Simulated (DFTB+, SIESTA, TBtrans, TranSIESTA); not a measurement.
# Green-function transport: thiophenedithiolate between two Ag chains, part 2 of 6

Which level of theory is enough for the transmission of thiophenedithiolate between two Ag chains? The current runs along the third cell vector; the first and last atoms are layers of the leads.

SIESTA 5.4.2, TranSIESTA 5.4.2, TBtrans 5.4.2, DFTB+ 25.1 and DFTB+ 25.1, with a numpy script; PBE, numerical atomic orbitals (DZP), PseudoDojo norm-conserving files converted to PSML; other levels are named step by step (the session's first sound run).

So far. Step 2 (One principal layer of the lead): SIESTA lists orbital radii in bohr. The longest on the lead's atoms, 6.90 bohr, is 3.65 Å, so two such orbitals overlap up to 7.30 Å; the nearest atoms of layers two apart are 10.64 Å apart. The projectors of the pseudopotentials let the Hamiltonian reach a little farther than the overlap.

## (3) Self-consistent junction, 0 V, case PBE, DZP

This step: PBE, numerical atomic orbitals (DZP), PseudoDojo norm-conserving files converted to PSML; open system by non-equilibrium Green functions (TranSIESTA 5.4.2).

The scattering region is made self-consistent with the leads attached; the density comes from a contour in the complex plane, and the charge is free to flow in or out.

File DEV.fdf:

```
SystemLabel DEV
NumberOfAtoms 19
NumberOfSpecies 4
%block ChemicalSpeciesLabel
  1 47 Ag
  2 16 S
  3 1 H
  4 6 C
%endblock ChemicalSpeciesLabel
LatticeConstant 1.0 Ang
%block LatticeVectors
  15.951333 0.000000 0.000000
  0.000000 9.000000 0.000000
  0.000000 0.000000 32.171984
%endblock LatticeVectors
AtomicCoordinatesFormat Ang
%block AtomicCoordinatesAndAtomicSpecies
  7.975667 4.500000 1.330000 1
  7.975667 4.500000 3.990000 1
  7.975667 4.500000 6.650000 1
  7.975667 4.500000 9.310000 1
  7.975667 4.500000 11.970000 1
  10.107683 4.500001 13.156637 2
  12.701332 4.499997 14.761733 3
  10.529199 4.500001 14.856587 4
  11.806139 4.500001 15.372143 4
  9.344907 4.499996 16.085993 2
  11.806140 4.499998 16.799841 4
  10.529201 4.499998 17.315399 4
  12.701333 4.499997 17.410250 3
  10.107684 4.499995 19.015348 2
  7.975667 4.500000 20.201984 1
  7.975667 4.500000 22.861984 1
  7.975667 4.500000 25.521984 1
  7.975667 4.500000 28.181984 1
  7.975667 4.500000 30.841984 1
%endblock AtomicCoordinatesAndAtomicSpecies
XC.Functional GGA
XC.Authors PBE
PAO.BasisSize DZP
PAO.EnergyShift 0.01 Ry
PAO.SplitNorm 0.15
Mesh.Cutoff 300 Ry
ElectronicTemperature 300 K
Spin non-polarized
MaxSCFIterations 200
SCF.MustConverge true
SCF.DM.Tolerance 0.002
SCF.H.Tolerance 0.03 eV
TS.SCF.DM.Tolerance 0.0001
TS.SCF.H.Tolerance 2.205e-04 Ry
SCF.Mixer.Method Pulay
SCF.Mixer.Weight 0.1
SCF.Mixer.History 10
WriteMullikenPop 1
%block kgrid.MonkhorstPack
  1 0 0 0.0
  0 1 0 0.0
  0 0 5 0.0
%endblock kgrid.MonkhorstPack
%block TS.Elecs
  Left
  Right
%endblock TS.Elecs
%block TS.Elec.Left
  HS ELEC.TSHS
  DM-init bulk
  chemical-potential Left
  semi-inf-direction -A3
  electrode-position 1
  bulk true
  Eta 0.0001 eV
  Out-of-core true
  tbt.Out-of-core false
%endblock TS.Elec.Left
%block TS.Elec.Right
  HS ELEC.TSHS
  DM-init bulk
  chemical-potential Right
  semi-inf-direction +A3
  electrode-position end -1
  bulk true
  Eta 0.0001 eV
  Out-of-core true
  tbt.Out-of-core false
%endblock TS.Elec.Right
%block TS.ChemPots
  Left
  Right
%endblock TS.ChemPots
%block TS.ChemPot.Left
  mu V/2
  contour.eq
    begin
      C-Left
      T-Left
    end
%endblock TS.ChemPot.Left
%block TS.Contour.C-Left
  part circle
  from -110.0 eV + V/2 to -10 kT + V/2
  points 40
  method g-legendre
%endblock TS.Contour.C-Left
%block TS.Contour.T-Left
  part tail
  from prev to inf
  points 10
  method g-fermi
%endblock TS.Contour.T-Left
%block TS.ChemPot.Right
  mu -V/2
  contour.eq
    begin
      C-Right
      T-Right
    end
%endblock TS.ChemPot.Right
%block TS.Contour.C-Right
  part circle
  from -110.0 eV - V/2 to -10 kT - V/2
  points 40
  method g-legendre
%endblock TS.Contour.C-Right
%block TS.Contour.T-Right
  part tail
  from prev to inf
  points 10
  method g-fermi
%endblock TS.Contour.T-Right
TS.Elecs.Neglect.Principal true
TS.Contours.Eq.Pole 2.5 eV
%block TS.Contours.nEq
  neq
%endblock TS.Contours.nEq
%block TS.Contour.nEq.neq
  part line
  from -|V|/2 - 5 kT to |V|/2 + 5 kT
  delta 0.02 eV
  method mid-rule
%endblock TS.Contour.nEq.neq
SaveElectrostaticPotential true
DM.UseSaveDM true
SolutionMethod transiesta
TS.Voltage 0 eV
TS.SCF.dQ.Converge false
TS.Contours.nEq.Eta 0.005 eV
```

The run is started by

```bash
OMP_NUM_THREADS=1 mpirun -n 2 siesta DEV.fdf > dzp.scf0.out
```

The log of the run:

```text
[set-up: chosen lines alone; mixer, timer, moment and ruler lines and repeats of a warning are left out throughout]
                           *  WELCOME TO SIESTA  *
reinit: Reading from file DEV.fdf
reinit: System Label: DEV
Semicore shell(s) with  8 electrons included in the valence for Ag
# WARNING: This information might be incomplete!
siesta: System type = chain
initatomlists: Number of atoms, orbitals, and projectors:     19   291   276
redata: Spin configuration                          = none
redata: Mesh Cutoff                                 =   300.0000 Ry
redata: Max. number of SCF Iter                     =      200
Total number of electrons:   226.000000
siesta: k-grid: Number of k-points = 3
ts: Voltage                                         =    0.0000 Volts
ts: Electronic temperature                          =  300.000000 K
ts: Solution method                                 =    BTD
ts:           >> Electrodes <<
ts: >> Left
ts:   Semi-infinite direction for electrode         = negative wrt. E3
ts:   Chemical shift                                =    0.000000 eV
ts:   Electronic temperature                        =  300.000000 K
ts:   Bulk H, S in electrode region                 =    T
ts: >> Right
ts:   Semi-infinite direction for electrode         = positive wrt. E3
ts:   Chemical shift                                =    0.000000 eV
ts:   Electronic temperature                        =  300.000000 K
ts:   Bulk H, S in electrode region                 =    T
ts:            >> Residual contour <<
ts:    Number of poles                              =   16
ts:          >> Equilibrium contour <<
 Left principal cell is perfect!
 Right principal cell is perfect!
Attempting to read DM, EDM from TSDE file... Failed...
Attempting to read DM from file... Failed...
transiesta: Initialization run using siesta
InitMesh: MESH = 180 x 96 x 360 = 6220800
InitMesh: Mesh cutoff (required, used) =   300.000   314.456 Ry
[...]
iscf     Eharris(eV)        E_KS(eV)     FreeEng(eV)     dDmax    Ef(eV) dHmax(eV)
   scf:    1   -43482.225411   -43648.318148   -43648.359258  1.901795 -2.214878 23.090872
   scf:    2   -43742.262878   -43709.027775   -43709.048991  0.920949 -3.089952 19.557789
   scf:    3   -43734.463806   -43726.124230   -43726.189725  0.379786 -3.588164  7.896274
   scf:    4   -43718.765300   -43725.329423   -43725.339754  0.386734 -3.925594  8.988542
   scf:    5   -43714.561804   -43727.250532   -43727.250626  0.591793 -3.750149  9.780064
   scf:    6   -43728.156772   -43727.773011   -43727.773535  0.075046 -3.910760  9.094065
   scf:    7   -43728.274742   -43730.919237   -43730.985139  0.407617 -4.187690  2.667236
   scf:    8   -43725.481478   -43729.772526   -43729.813286  0.325041 -4.118364  5.667585
   scf:    9   -43725.825384   -43730.242141   -43730.296169  0.397152 -4.236208  4.634892
   scf:   10   -43727.891793   -43730.650645   -43730.711151  0.313030 -4.183886  3.542084
   scf:   11   -43731.442755   -43731.217681   -43731.288682  0.106567 -4.216842  0.887806
   scf:   12   -43730.952834   -43731.106072   -43731.174804  0.039319 -4.212718  1.764615
   scf:   13   -43731.218678   -43731.255257   -43731.326838  0.078957 -4.229599  0.199604
   scf:   14   -43731.250357   -43731.253055   -43731.324597  0.004114 -4.231647  0.291829
   scf:   15   -43731.230738   -43731.251519   -43731.323009  0.025190 -4.228150  0.348670
   scf:   16   -43731.257358   -43731.257136   -43731.328739  0.013318 -4.231461  0.010142
   scf:   17   -43731.257102   -43731.257123   -43731.328726  0.000653 -4.232312  0.018721
SCF Convergence by DM+H criterion
max |DM_out - DM_in|         :     0.0006531161
max |H_out - H_in|      (eV) :     0.0187209762
SCF cycle converged after 17 iterations
[...]
*  WELCOME TO TRANSIESTA  *
[...]
transiesta: Initializing bulk DM in electrodes.
[...]
transiesta: Charge distribution, target =    226.00000
Total charge                  [Q]  :    226.02226
Device                        [D]  :    111.68504
Left                          [E1] :    56.64805
Left                 / device [C1] :     0.34458
Right                         [E2] :    56.64805
Right                / device [C2] :     0.34458
Other                         [O]  :      0.35195
Excess charge                [dQ]  :  2.22587E-02
ts-q:         D        E1        C1        E2        C2         dQ
ts-q:   112.011    56.648     0.350    56.648     0.350  0.359E+00
[...]
iscf     Eharris(eV)        E_KS(eV)     FreeEng(eV)     dDmax    Ef(eV) dHmax(eV)
ts-scf:    1   -52128.429802   -52127.163347   -52127.163347  0.090018 -4.232312  2.195111
ts-q:   110.439    56.648     0.356    56.648     0.356 -0.120E+01
ts-scf:    2   -52100.327797   -52117.596311   -52117.596311  0.395760 -4.232312  8.221537
ts-q:   111.221    56.648     0.347    56.648     0.347 -0.436E+00
ts-scf:    3   -52128.780926   -52123.417886   -52123.417886  0.170376 -4.232312  3.307369
ts-q:   111.167    56.648     0.348    56.648     0.348 -0.490E+00
ts-scf:    4   -52122.670245   -52123.070444   -52123.070444  0.015903 -4.232312  3.698296
ts-q:   112.065    56.648     0.340    56.648     0.340  0.393E+00
ts-scf:    5   -52128.296892   -52126.890090   -52126.890090  0.268186 -4.232312  2.840508
ts-q:   111.551    56.648     0.341    56.648     0.341 -0.119E+00
ts-scf:    6   -52122.523960   -52125.080023   -52125.080023  0.152685 -4.232312  0.866132
ts-q:   111.113    56.648     0.340    56.648     0.340 -0.559E+00
ts-scf:    7   -52119.085690   -52122.517234   -52122.517234  0.131796 -4.232312  4.067080
ts-q:   111.558    56.648     0.339    56.648     0.339 -0.116E+00
ts-scf:    8   -52127.270971   -52125.076546   -52125.076546  0.133160 -4.232312  0.823279
ts-q:   111.664    56.648     0.339    56.648     0.339 -0.100E-01
ts-scf:    9   -52126.024877   -52125.559569   -52125.559569  0.031365 -4.232312  0.069498
ts-q:   111.688    56.648     0.339    56.648     0.339  0.143E-01
ts-scf:   10   -52125.756036   -52125.658097   -52125.658097  0.007626 -4.232312  0.115117
ts-q:   111.673    56.648     0.339    56.648     0.339 -0.518E-03
ts-scf:   11   -52125.535913   -52125.597748   -52125.597748  0.004668 -4.232312  0.003044
ts-q:   111.667    56.648     0.339    56.648     0.339 -0.685E-02
ts-scf:   12   -52125.541256   -52125.569772   -52125.569772  0.001779 -4.232312  0.040806
ts-q:   111.670    56.648     0.339    56.648     0.339 -0.367E-02
ts-scf:   13   -52125.596846   -52125.583215   -52125.583215  0.000929 -4.232312  0.018321
ts-q:   111.671    56.648     0.339    56.648     0.339 -0.242E-02
ts-scf:   14   -52125.593961   -52125.588549   -52125.588549  0.000383 -4.232312  0.009314
ts-q:   111.673    56.648     0.339    56.648     0.339 -0.966E-03
ts-scf:   15   -52125.600878   -52125.594671   -52125.594671  0.000436 -4.232312  0.001176
ts-q:   111.672    56.648     0.339    56.648     0.339 -0.131E-02
ts-scf:   16   -52125.591847   -52125.593270   -52125.593270  0.000103 -4.232312  0.001303
ts-q:   111.672    56.648     0.339    56.648     0.339 -0.115E-02
ts-scf:   17   -52125.594660   -52125.593960   -52125.593960  0.000049 -4.232312  0.000138
SCF Convergence by DM+H criterion
max |DM_out - DM_in|         :     0.0000493052
max |H_out - H_in|      (eV) :     0.0001382396
     Q(TS) - Q(dev)          :    -0.0011486158
SCF cycle converged after 17 iterations
[...]
siesta: E_KS(eV) =           -43731.3531
[...]
Max    2.573310    constrained
[...]
Max    2.573310    constrained
[...]
transiesta: Charge distribution, target =    226.00000
Total charge                  [Q]  :    225.99885
Device                        [D]  :    111.67246
Left                          [E1] :    56.64805
Left                 / device [C1] :     0.33917
Right                         [E2] :    56.64805
Right                / device [C2] :     0.33917
Other                         [O]  :      0.35195
Excess charge                [dQ]  : -1.14862E-03
[...]
siesta: Final energy (eV):
siesta:  Band Struct. =   -6497.734222
siesta:       Kinetic =   15323.365922
siesta:       Hartree =   41177.728904
siesta:         Edftu =       0.000000
siesta:       Eso     =       0.000000
siesta:    Ext. field =       0.000000
siesta:         Exch. =   -6435.895593
siesta:         Corr. =    -379.292120
siesta:     Bulk bias =       0.000000
siesta:   Exch.-corr. =   -6815.187713
siesta:  Ion-electron =  -98374.569226
siesta:       Ion-ion =    4957.309015
siesta:       Ekinion =       0.000000
siesta: D3 dispersion =       0.000000
siesta:         Total =  -43731.353098
ts:         E-dN  =       0.000000
ts:     Band Stru =   -2864.386720
ts:       Kinetic =    6603.498468
ts:      Ion-elec =  -98048.942634
ts:         Total =  -52125.593960
siesta:         Fermi =      -4.232312
siesta: Atomic forces (eV/Ang):
siesta:      1   -0.000007   -0.000000   -0.003758
siesta:      2    0.001550   -0.000000   -0.145801
siesta:      3   -0.040817   -0.000000    0.163133
siesta:      4   -0.014075    0.000000   -0.061428
siesta:      5    0.549347    0.000000   -0.006802
siesta:      6    0.310505    0.000001    0.222222
siesta:      7    0.675061    0.000008   -0.537255
siesta:      8   -2.051048   -0.000007   -2.573310
siesta:      9    1.311250   -0.000015    1.667967
siesta:     10   -1.478480    0.000011    0.000020
siesta:     11    1.311234    0.000015   -1.667975
siesta:     12   -2.051080   -0.000012    2.573277
siesta:     13    0.675082    0.000000    0.537264
siesta:     14    0.310507   -0.000002   -0.222209
siesta:     15    0.549348    0.000000    0.006802
siesta:     16   -0.014076    0.000001    0.061428
siesta:     17   -0.040817    0.000000   -0.163133
siesta:     18    0.001550   -0.000000    0.145801
siesta:     19   -0.000007   -0.000000    0.003758
siesta: ----------------------------------------
siesta:    Tot    0.005027    0.000000    0.000001
[...]
WARNING: BASIS_ENTHALPY and BASIS_HARRIS_ENTHALPY files are deprecated. They will be removed in future releases.
[...]
Mulliken Atomic Populations:
Atom #   charge [q] valence [e]  Species
     1     0.000000   19.000000  Ag
     2     0.000753   18.999247  Ag
     3     0.005635   18.994365  Ag
     4    -0.083377   19.083377  Ag
     5     0.101664   18.898336  Ag
     6    -0.117875    6.117875  S
     7    -0.231516    1.231516  H
     8     0.096381    3.903619  C
     9     0.184156    3.815844  C
    10     0.089508    5.910492  S
    11     0.184155    3.815845  C
    12     0.096381    3.903619  C
    13    -0.231517    1.231517  H
    14    -0.117874    6.117874  S
    15     0.101664   18.898336  Ag
    16    -0.083377   19.083377  Ag
    17     0.005635   18.994365  Ag
    18     0.000753   18.999247  Ag
    19    -0.000000   19.000000  Ag
--------------------
 Total     0.001149
[...]
dhscf: Vacuum level (max, mean) =    0.260585   -0.013564 eV
[...]
Job completed
Job completed
```

Wall time 85 s (2 MPI ranks of Intel Xeon Platinum 8375C at 2.90GHz (Ice Lake), shared host); peak memory 1.2 GiB.

Numbers from this step:

| Property | Result |
| --- | --- |
| orbitals | 291 |
| excess charge of the open region | -0.00115 e |

The open region is not held to a fixed charge; it ends 0.0011 electron under neutrality, which is small. The largest force on an atom between the electrode layers and over 3 Å from them is 3.3 eV/Å, so this geometry lies far from its minimum at this level.

(Continued in part 3 of 6.)

[Logs are printed without paths, hosts, clocks, repeated set-up lines and the standing remarks that a program may print on its own settings, such as how far it seeks lower states.]

[Hosts, paths, dates, database ids (printed as entryN), source tags and the programs' standing remarks are cut or masked in the printed files.]

[The hand estimate by Mott's formula is printed only where it lies within 25 % of the full integral.]
